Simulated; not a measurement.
# TeWS (2H monolayer): the gap up the ladder of methods

Wanted: a ladder of band gaps for TeWS (2H monolayer), cheapest first.

Main program and level: unnamed code; density functionals, hybrids and G0W0, plane waves, PAW.

**1. The starting structure**

The cell holds 3 atoms: 1 W, 1 S and 1 Te. Cell: a = 3.329 Å, b = 3.329 Å, c = 30.000 Å, α = 90.0°, β = 90.0°, γ = 120.0°. Vacuum lies along c.

Coordinates:

```cif
data_structure
_symmetry_space_group_name_H-M 'P 1'
_symmetry_Int_Tables_number 1
_cell_length_a 3.3293
_cell_length_b 3.3293
_cell_length_c 30.0000
_cell_angle_alpha 90.000
_cell_angle_beta 90.000
_cell_angle_gamma 120.000
_cell_volume 287.97
loop_
_atom_site_label
_atom_site_type_symbol
_atom_site_fract_x
_atom_site_fract_y
_atom_site_fract_z
_atom_site_occupancy
W1 W 0.33333 0.66667 0.50719 1
S2 S 0.66667 0.33333 0.55679 1
Te3 Te 0.66667 0.33333 0.44321 1
```

The structure was relaxed with PBE-D3(BJ). At the settings of the band run the largest force is still 0.12 eV/Å. The runs that relaxed it are not among those shown. Spin-orbit coupling is left out unless a step names it. The Coulomb interaction is cut off across the vacuum.

**2. PBE on the 6×6×1 mesh**

The cheap functional maps the bands first; the places of the edges decide which points the dearer methods must see.

This step: DFT, PBE, plane waves, PAW; PAW set soft_1.

Contents of input.yaml:

```yaml
crystal:
  lattice:
    - [3.3292565399, 0.0, 0.0]
    - [-1.6646282699, 2.8832207392, 0.0]
    - [0.0, 0.0, 30.0]
  atoms:
    - { symbol: W, position: [0.3333333333, 0.6666666667, 0.5071854417] }
    - { symbol: S, position: [0.6666666667, 0.3333333333, 0.5567934964] }
    - { symbol: Te, position: [0.6666666667, 0.3333333333, 0.4432065036] }
  periodic: [true, true, false]
kpoints:
  mp_grid: { grid: [6, 6, 1] }
  band_path:
    path:
      - [0, 0, 0]
      - [0.5, 0, 0]
      - [0.3333333333333, 0.3333333333333, 0]
      - [0, 0, 0]
    npoints: 10
hamiltonian:
  xc: pbe
  pseudopotentials: { kind: paw, paw: { folder: soft_1 } }
scf:
  occupations: { method: fermi_dirac, width: 0.02 }
  n_extra_bands: 5
output:
  eigenvalues: true
  forces: true
  stress: true
  write_density: true
  write_potential: true
  elf: true
  volumetric_format: npy
```

Command:

```bash
dft run input.yaml --threads 4 --pin off --max-ram 17510MiB --backend cpu --events-out ev --progress --plain --runs-dir out
```

Numbers of over 12 decimals in the logs are rounded to 6 here.

The log of the run:

```text
scf.n_extra_bands = 5 over 18 filled bands (N_el = 36.0): the run solves 23 bands
Engine: dft, aarch64-unknown-linux-gnu
Pseudopotentials: kind: paw
Pseudopotential: W, paw, valence charge 14, recommended cutoff 420 eV (normal), soft_1/W.paw
Pseudopotential: S, paw, valence charge 6, recommended cutoff 420 eV (normal), soft_1/S.paw
Pseudopotential: Te, paw, valence charge 16, recommended cutoff 420 eV (normal), soft_1/Te.paw
Functional definition: PBE
  parameter kappa = 0.804
  parameter beta = 0.066725
  exchange = pbe_x(kappa = kappa, mu = beta*pi^2/3)
  correlation = pbe_c(beta = beta)
Crystal: 3 atoms, lattice volume = 287.969 Å³
Basis set: ecut = 420 eV, 5705 PW (Γ), exchange–correlation on 48×48×432 points (8 copies of the dense FFT grid, shifted against one another)
Bands: 23, of which v1, the nominal top of the filled ones, is band 18 counted from 1 (17 counted from 0)
Symmetry: 6 space group operations
Space group: P3m1 (ITA 156), of the structure as read, at distance tolerance 6.6e-5 Å
k-points: 7 of 36 (time reversal used)
Non-local potential: W, projectors of the file, l = 0: 3, l = 1: 2, l = 2: 2, l = 3: 1
Non-local potential: S, projectors of the file, l = 0: 2, l = 1: 2, l = 2: 1
Non-local potential: Te, projectors of the file, l = 0: 2, l = 1: 2, l = 2: 2, l = 3: 1
PAW form: soft (Blöchl's): semilocal exchange-correlation on the pseudo side does not see the compensation charge
PAW one-centre angular grid: W, 590 points (default); XC on 64 Gauss nodes
PAW one-centre angular grid: S, 110 points (default); XC on 64 Gauss nodes
PAW one-centre angular grid: Te, 590 points (default); XC on 64 Gauss nodes
Initial density: superposition of atomic densities (neutral atoms: chi_scale 0, normalization atom)
Initial wavefunctions: pseudopotential atomic-orbital guess
Functional: x = pbe(κ = 0.804, μ = 0.219515), c = pbe(β = 0.066725)
SCF iter   1: F=—  HF=-18269.649668 eV  |F-HF|=—  |Δ(HF+E_count)|=         —  Δρ=1.73e-2  dr2=3.64e0  ethr=3.10e-3  ⟨swp⟩=18.0  Hψ=1534  notcnv=0
preconditioner: auto → Resta (q_TF=auto, 1.929 Å⁻¹)  ε∞=2.1  [insulator: Δε(μ)=1.438 eV  Ē_g=8.676 eV  σ=0.020 eV  W_gap=1.00  n_scr=18 (ndim 8)  ℏωp=9.3 eV  f_vac=0.748  D(μ)=0.00/eV (n_scr^D=0)  ε∞_Penn≈2.1  vacuum switching on, ρ_ref=5.5e-3 e/Å³]
SCF iter   2: F=—  HF=-18270.022409 eV  |F-HF|=—  |Δ(HF+E_count)|=   3.73e-1  Δρ=1.68e-2  dr2=1.09e1  ethr=3.10e-3  ⟨swp⟩=6.0  Hψ=507  notcnv=0  defer=7  recentre
SCF iter   3: F=—  HF=-18269.279062 eV  |F-HF|=—  |Δ(HF+E_count)|=   7.43e-1  Δρ=1.07e-2  dr2=1.03e0  ethr=3.10e-3  ⟨swp⟩=5.0  Hψ=408  notcnv=0  defer=5
SCF iter   4: F=—  HF=-18269.138070 eV  |F-HF|=—  |Δ(HF+E_count)|=   1.41e-1  Δρ=2.92e-3  dr2=1.83e-2  ethr=2.86e-3  ⟨swp⟩=3.6  Hψ=293  notcnv=0  defer=5
SCF iter   5: F=—  HF=-18269.139806 eV  |F-HF|=—  |Δ(HF+E_count)|=   1.74e-3  Δρ=1.10e-3  dr2=5.68e-3  ethr=5.09e-5  ⟨swp⟩=4.0  Hψ=436  notcnv=0  defer=7
SCF iter   6: F=—  HF=-18269.138968 eV  |F-HF|=—  |Δ(HF+E_count)|=   8.37e-4  Δρ=4.14e-4  dr2=1.13e-3  ethr=1.58e-5  ⟨swp⟩=3.4  Hψ=323  notcnv=0  defer=7
SCF iter   7: F=—  HF=-18269.138942 eV  |F-HF|=—  |Δ(HF+E_count)|=   2.66e-5  Δρ=1.93e-4  dr2=1.66e-4  ethr=3.14e-6  ⟨swp⟩=2.9  Hψ=286  notcnv=0  defer=7
SCF iter   8: F=—  HF=-18269.138911 eV  |F-HF|=—  |Δ(HF+E_count)|=   3.12e-5  Δρ=1.06e-4  dr2=3.86e-5  ethr=4.60e-7  ⟨swp⟩=3.6  Hψ=337  notcnv=0  defer=7
SCF iter   9: F=—  HF=-18269.138890 eV  |F-HF|=—  |Δ(HF+E_count)|=   2.02e-5  Δρ=2.66e-5  dr2=2.08e-6  ethr=1.07e-7  ⟨swp⟩=3.3  Hψ=330  notcnv=0  defer=7
SCF iter  10: F=—  HF=-18269.138891 eV  |F-HF|=—  |Δ(HF+E_count)|=   5.37e-7  Δρ=9.06e-6  dr2=2.67e-7  ethr=5.78e-9  ⟨swp⟩=3.3  Hψ=301  notcnv=0  defer=7
SCF iter  11: F=-18269.138891 eV  HF=-18269.138891 eV  |F-HF|=2.25e-9  |Δ(HF+E_count)|=   6.86e-8  Δρ=1.12e-6  dr2=3.76e-9  ethr=2.78e-10  ⟨swp⟩=29.1  Hψ=1893  notcnv=0
SCF 1 converged in 11 iterations: F = -18269.138891 eV  dr2 = 3.76e-9
[...]
NSCF: frozen V_eff on 31 k-points
SCF converged after 11 iterations
Free energy (F): -18269.138891 eV
Harris-Foulkes:  -18269.138891 eV  (|F-HF|=2.25e-9)
Internal energy: -18269.138891 eV  (E = F + TS)
E sigma→0 (E₀):  -18269.138891 eV
Fermi energy:    -4.373718 eV
--- Per-component energies (eV) ---
  E_band       = -1018.565896
  E_kinetic    = 701.043935
  E_local      = -74542.638619  (includes V_loc(G=0)·N_el)
  E_nonlocal   = 76.084217
  E_hartree    = 36866.212291
  E_xc         = -479.081062
  E_vxc        = -416.135145  (∫ρ·V_xc dr)
  E_paw        = -13858.461025  (= ΣΔE_a)
  E_vpaw       = -569.338635  (= ΣTr[D̂ρ^β])
  E_aug_tail   = 0.000235  (compensation charges beyond the density's cutoff)
  E_ewald      = 32967.701138
  E_smearing   = -0.000000  (= −TS)
  E_closure    = 0.000000  (closes the sum)
  Σ components = -18269.138891   (vs F -18269.138891, Δ=0.00e0)
--- Forces (eV/Å), atoms counted from 1 ---
  atom   1  W      0.00000000     0.00000000     0.02041725
  atom   2  S      0.00000000     0.00000000     0.10069786
  atom   3  Te     0.00000000    -0.00000000    -0.12112035
  max |Σ_I F_I| component: 5.23e-6 eV/Å
--- 2D stress c σ (N/m, compression-positive) ---
        1.855882       0.000000       0.000000
        0.000000       1.855882       0.000000
        0.000000       0.000000       0.000000
  P = ½ c Tr σ = 1.8559 N/m
--- Band table (eV; the first three rows and the last of 7) ---
  k-point 0: bands = [... 14 lower, -7.8089, -5.8757, -5.8757, -5.0406, -2.2733 (-2.2733°), -2.2733 (-2.2733°), -1.4348, -1.2297, ... 1 higher]
  k-point 1: bands = [... 14 lower, -7.7311, -6.6027, -6.1315, -5.3094, -2.9610, -2.3175, -2.2893, -1.3417, ... 1 higher]
  k-point 2: bands = [... 14 lower, -8.0011, -7.2186, -6.0939, -5.9095, -3.4129, -2.7989, -1.6510, -0.8981, ... 1 higher]
  k-point 6: bands = [... 14 lower, -8.6826, -8.5128, -7.2454, -5.2910, -3.6183, -2.5828, -1.6385, -0.3217, ... 1 higher]
  ° read free of the cell's end (the report's vacuum.weakly_bound_levels)
```

Wall time 4 s (4 threads of Arm Neoverse V2, shared host); peak memory 0.55 GiB; 15 s of CPU time.

In the SCF lines HF is the Harris–Foulkes energy and dr2 the Hartree energy of the density residual, in eV; the loop may stop once dr2 is under the threshold and the program's other checks hold. Hψ counts applications of the Hamiltonian.

This step gave:

| Quantity | Value |
| --- | --- |
| filled bands | 18 |
| gap | 1.347 eV |
| valence top at | Γ |
| conduction bottom at | k = (0.200, 0.200, 0.000) |
| least direct gap | 1.673 eV |
| cell height | 30 Å |
| thickness between outer atoms | 3.408 Å |
| ionisation potential (top face) | 5.755 eV |
| electron affinity (top face) | 4.408 eV |

The gap is indirect, with the least direct gap 0.33 eV higher.

**3. PBE+SOC on the 6×6×1 mesh**

The many-body steps leave out spin-orbit coupling, so its effect is taken from a two-component run, with twice the bands.

This step: DFT, PBE with spin-orbit coupling, plane waves, PAW; PAW set soft_1.

Contents of input.yaml:

```yaml
crystal:
  lattice:
    - [3.3292565399, 0.0, 0.0]
    - [-1.6646282699, 2.8832207392, 0.0]
    - [0.0, 0.0, 30.0]
  atoms:
    - { symbol: W, position: [0.3333333333, 0.6666666667, 0.5071854417] }
    - { symbol: S, position: [0.6666666667, 0.3333333333, 0.5567934964] }
    - { symbol: Te, position: [0.6666666667, 0.3333333333, 0.4432065036] }
  periodic: [true, true, false]
kpoints:
  mp_grid: { grid: [6, 6, 1] }
  band_path:
    path:
      - [0.0, 0.0, 0.0]
      - [0.5, 0.0, 0.0]
      - [0.3333333333, 0.3333333333, 0.0]
      - [0.2, 0.2, 0.0]
    npoints: 1
hamiltonian:
  xc: pbe
  pseudopotentials: { kind: paw_fr, paw: { folder: soft_1 } }
scf:
  occupations: { method: fixed }
  n_extra_bands: 10
magnetization:
  noncollinear: true
  spin_orbit: true
output:
  eigenvalues: true
  forces: true
  stress: true
```

The log of the run:

```text
[...]
non-collinear run that drives no moment, with spin-orbit: no starting moment large enough to seed its density (crystal.atoms[].spin), no starting occupations that ask for one, no magnetisation constraint and no magnetic field, so the semilocal B_xc is pinned to zero
Crystal: 3 atoms, lattice volume = 287.969 Å³
Basis set: ecut = 420 eV, 5705 PW (Γ), exchange–correlation on 48×48×432 points (8 copies of the dense FFT grid, shifted against one another)
Bands: 46, of which v1, the nominal top of the filled ones, is band 36 counted from 1 (35 counted from 0)
Symmetry: 6 space group operations + 6 with time reversal
[...]
k-points: 7 of 36 (time reversal used)
Projection manifold: j_resolved (fully-relativistic pseudo-atomic orbitals)
[...]
atom   1  W     -0.00000000     0.00000000     0.03735895
  atom   2  S     -0.00000000     0.00000000     0.10937482
  atom   3  Te     0.00000000     0.00000000    -0.14673060
  max |Σ_I F_I| component: 3.17e-6 eV/Å
--- 2D stress c σ (N/m, compression-positive) ---
        1.864331       0.000000       0.000000
        0.000000       1.864331       0.000000
        0.000000       0.000000       0.000000
  P = ½ c Tr σ = 1.8643 N/m
--- Band table (eV; the first three rows and the last of 7) ---
  k-point 0: bands = [... 32 lower, -5.7610, -5.7610, -4.9898, -4.9898, -2.2922 (-2.2922°), -2.2922 (-2.2922°), -2.2431 (-2.2431°), -2.2431 (-2.2431°), ... 6 higher]
  k-point 1: bands = [... 32 lower, -6.1608, -6.0324, -5.3226, -5.2434, -3.0167, -2.9321, -2.4725, -2.3395, ... 6 higher]
  k-point 2: bands = [... 32 lower, -6.1606, -6.1012, -5.8612, -5.8065, -3.5396, -3.2490, -2.8107, -2.7821, ... 6 higher]
  k-point 6: bands = [... 32 lower, -7.2888, -7.2226, -5.4761, -5.0695, -3.6513, -3.6163, -2.5521, -2.5508, ... 6 higher]
  ° read free of the cell's end (the report's vacuum.weakly_bound_levels)
[key lines of the parts left out:]
SCF converged after 10 iterations
Magnetization: |M| = 0.0000 μB,  M = (+0.0000, +0.0000, +0.0000) μB
Free energy (F): -18296.470991 eV
Fermi energy:    -4.989793 eV
```

Run time: 13 s. Hardware: 4 threads; peak memory 1.3 GiB; 48 s of CPU time.

Numbers from this step:

```
gap                             : 1.228 eV
valence top at                  : Γ
conduction bottom at            : k = (0.200, 0.200, 0.000)
least direct gap                : 1.418 eV
cell height                     : 30 Å
thickness between outer atoms   : 3.408 Å
ionisation potential (top face) : 5.708 eV
electron affinity (top face)    : 4.481 eV
```

The gap stands −0.12 eV against PBE.

**4. HSE06 on the 6×6×1 mesh**

HSE06 mixes in a quarter of exact exchange at short range. Exchange couples all pairs of k points, which makes a full band path dear, so levels are read on the mesh and at chosen points.

This step: DFT, HSE06, plane waves, PAW; PAW set soft_1.

input.yaml, the sections that differ from step 3:

```yaml
hamiltonian:
  xc: hse06
  pseudopotentials: { kind: paw, paw: { folder: soft_1 } }
scf:
  occupations: { method: fixed }
  n_extra_bands: 5
output:
  eigenvalues: true
  write_density: true
  write_potential: true
  elf: true
  volumetric_format: npy
# crystal, kpoints: as in step 3
# magnetization: removed
```

The log of the run:

```text
[...]
davidson cushion auto → on  (no smearing: the cushion is to keep the highest requested band from converging to the state above it; pin scf.eigensolver.cushion to override)
Crystal: 3 atoms, lattice volume = 287.969 Å³
Basis set: ecut = 420 eV, 5705 PW (Γ)
Bands: 23, of which v1, the nominal top of the filled ones, is band 18 counted from 1 (17 counted from 0)
Symmetry: 6 space group operations
[...]
k-points: 7 of 36 (time reversal used)
[...]
k-point 0: bands = [... 14 lower, -8.5437, -6.3626, -6.3626, -5.4262, -1.9758, -1.9758, -1.3115, -0.9278, ... 1 higher]
  k-point 1: bands = [... 14 lower, -8.4798, -7.1752, -6.6543, -5.7586, -2.7778, -2.0431, -2.0092, -0.9919, ... 1 higher]
  k-point 2: bands = [... 14 lower, -8.7925, -7.8986, -6.6412, -6.4370, -3.2549, -2.5964, -1.2928, -0.4637, ... 1 higher]
  k-point 6: bands = [... 14 lower, -9.5726, -9.3591, -7.9670, -5.6593, -3.5050, -2.3550, -1.2910, 0.0808, ... 1 higher]
  the weakly bound empty levels are not read free of the cell's end (exact_exchange)
[key lines of the parts left out:]
Free energy (F): -18274.986436 eV
Fermi energy:    -5.426249 eV
```

Run time: 59 s. Hardware: 4 threads; peak memory 3.9 GiB.

Numbers from this step:

```yaml
gap: 1.836 eV
valence_top_at: Γ
conduction_bottom_at: k = (0.200, 0.200, 0.000)
least_direct_gap: 2.154 eV
ionisation_potential_top_face: 6.187 eV
electron_affinity_top_face: 4.351 eV
```

The gap stands +0.49 eV against PBE.

**5. G0W0@PBE, 6×6×1 mesh, 342 empty bands, screening to 65 eV, PAW set soft_1 files**

G0W0 replaces the xc potential by the self-energy, built once from these orbitals. Only a window of levels is corrected, while the sums run over the empty bands that the input names. This step takes PAW set soft_1 files.

This step: G0W0 on PBE, plane waves, PAW; PAW set soft_1.

Contents of input.yaml:

```yaml
crystal:
  lattice:
    - [3.3292565399, 0.0, 0.0]
    - [-1.6646282699, 2.8832207392, 0.0]
    - [0.0, 0.0, 30.0]
  atoms:
    - { symbol: W, position: [0.3333333333, 0.6666666667, 0.5071854417] }
    - { symbol: S, position: [0.6666666667, 0.3333333333, 0.5567934964] }
    - { symbol: Te, position: [0.6666666667, 0.3333333333, 0.4432065036] }
  periodic: [true, true, false]
kpoints:
  mp_grid: { grid: [6, 6, 1] }
hamiltonian:
  xc: pbe
  pseudopotentials: { kind: paw, paw: { folder: soft_1 } }
scf:
  occupations: { method: fixed }
  convergence: { dr2_threshold: 1.0e-10 }
gw:
  n_empty_bands: 342
  ecut_chi: 65.0
  qp_bands: [v2, c2]
  qp_kpoints: band_edges
  screening: { model: contour_deformation }
```

The log of the run:

```text
[...]
Crystal: 3 atoms, lattice volume = 287.969 Å³
Basis set: ecut = 420 eV, 5705 PW (Γ)
Bands: 22, of which v1, the nominal top of the filled ones, is band 18 counted from 1 (17 counted from 0)
Symmetry: 6 space group operations
[...]
k-points: 7 of 36 (time reversal used)
[...]
1    20     -2.3173   -13.2435    -3.9307   -17.7705  0.7243    -1.7076    -1.7211  root
[...]
6    17     -7.2453   -18.8158     2.3294   -16.2028  0.7093    -7.5296    -7.5289  root
     6    18     -5.2909   -17.8059     0.5060   -17.1908  0.7274    -5.4002    -5.3999  root
     6    19     -3.6182   -15.2560    -3.5562   -19.3909  0.7210    -3.0293    -3.0394  root
     6    20     -2.5827   -13.0440    -3.7748   -17.3695  0.7269    -2.0205    -2.0319  root
[key lines of the parts left out:]
SCF converged after 14 iterations
Free energy (F): -18269.138907 eV
Fermi energy:    -5.040482 eV
```

The job ended after 2.3 min (4 threads; peak memory 2.9 GiB).

Numbers from this step:

```yaml
bands_summed: 360
plane_waves_in_the_screening_matrix: 339
g0w0_gap_on_the_mesh: 2.031 eV
k_of_the_valence_top: 0, 0, 0
k_of_the_conduction_bottom: 0.1667, 0.1667, 0
starting_gap_on_the_mesh: 1.370 eV
least_direct_g0w0_gap_on_the_computed_points: 2.360 eV
```

The gap on the mesh goes from 1.37 eV to 2.03 eV, a correction of +0.66 eV. Between the two edge states, bare exchange in place of the xc potential would open the gap by 4.81 eV, and correlation takes back 4.15 eV. The start differs from the 1.35 eV found before because this mesh misses an edge.

**6. The ladder**

Times are wall times on 4 threads of Arm Neoverse V2, shared host, good to a factor of about two. G0W0 rows are gaps on the mesh, lowered by the amount that the mesh misses the start's edges, a rough step that assumes the same correction there, and left as they are where G0W0 moved an edge. Each GW time includes its own self-consistent start, and the row with a band path holds that path's cost.

```
   level   mesh  empty bands, cutoff  gap (eV)  least direct gap (eV)     time
     PBE  6×6×1                    -      1.35                   1.67      4 s
 PBE+SOC  6×6×1                    -      1.23                   1.42     13 s
   HSE06  6×6×1                    -      1.84                   2.15     59 s
G0W0@PBE  6×6×1           342, 65 eV      2.01                      -  2.3 min
```

**7. Results**

| Quantity | Value |
| --- | --- |
| PBE | 1.35 eV |
| PBE+SOC | 1.23 eV |
| HSE06 | 1.84 eV |
| G0W0@PBE | 2.01 eV (360 bands) |
| how G0W0 is read | gap on the mesh, lowered by the amount that the mesh misses the start's edges, a rough step that assumes the same correction there |
| known limits | not at the basis limit; coarse mesh for a sheet; no spin-orbit coupling |

What this shows: The lowest rung within 0.25 eV of G0W0@PBE is HSE06 (1.84 eV). Of the functionals, HSE06 lies nearest G0W0@PBE (−0.17 eV), at 0.42 times its time. Spin-orbit coupling changes the PBE gap by −0.12 eV; only rows marked SOC hold it. Bands and cutoff are finite, so the gap is not at the basis limit. The miss can reach some tenths of an eV and take either sign; the mesh is an error of its own. The mesh in the plane is coarse for a sheet; gap and any exciton binding can still move on denser ones.

[Paths, hosts, dates, memory and timing lines, banners, echoed tables and standing remarks are left out of the program output.]

[Logs are printed without paths, hosts, clocks, repeated set-up lines and the standing remarks that a program may print on its own settings, such as how far it seeks lower states.]

[Runs of the session that timed out or met a known fault of the program may be left out.]

[Cells called generated may have been cut or substituted from an entry of the Crystallography Open Database or the Materials Project.]

[Hosts, paths, dates, database ids (printed as entryN), source tags and the programs' standing remarks are cut or masked in the printed files.]
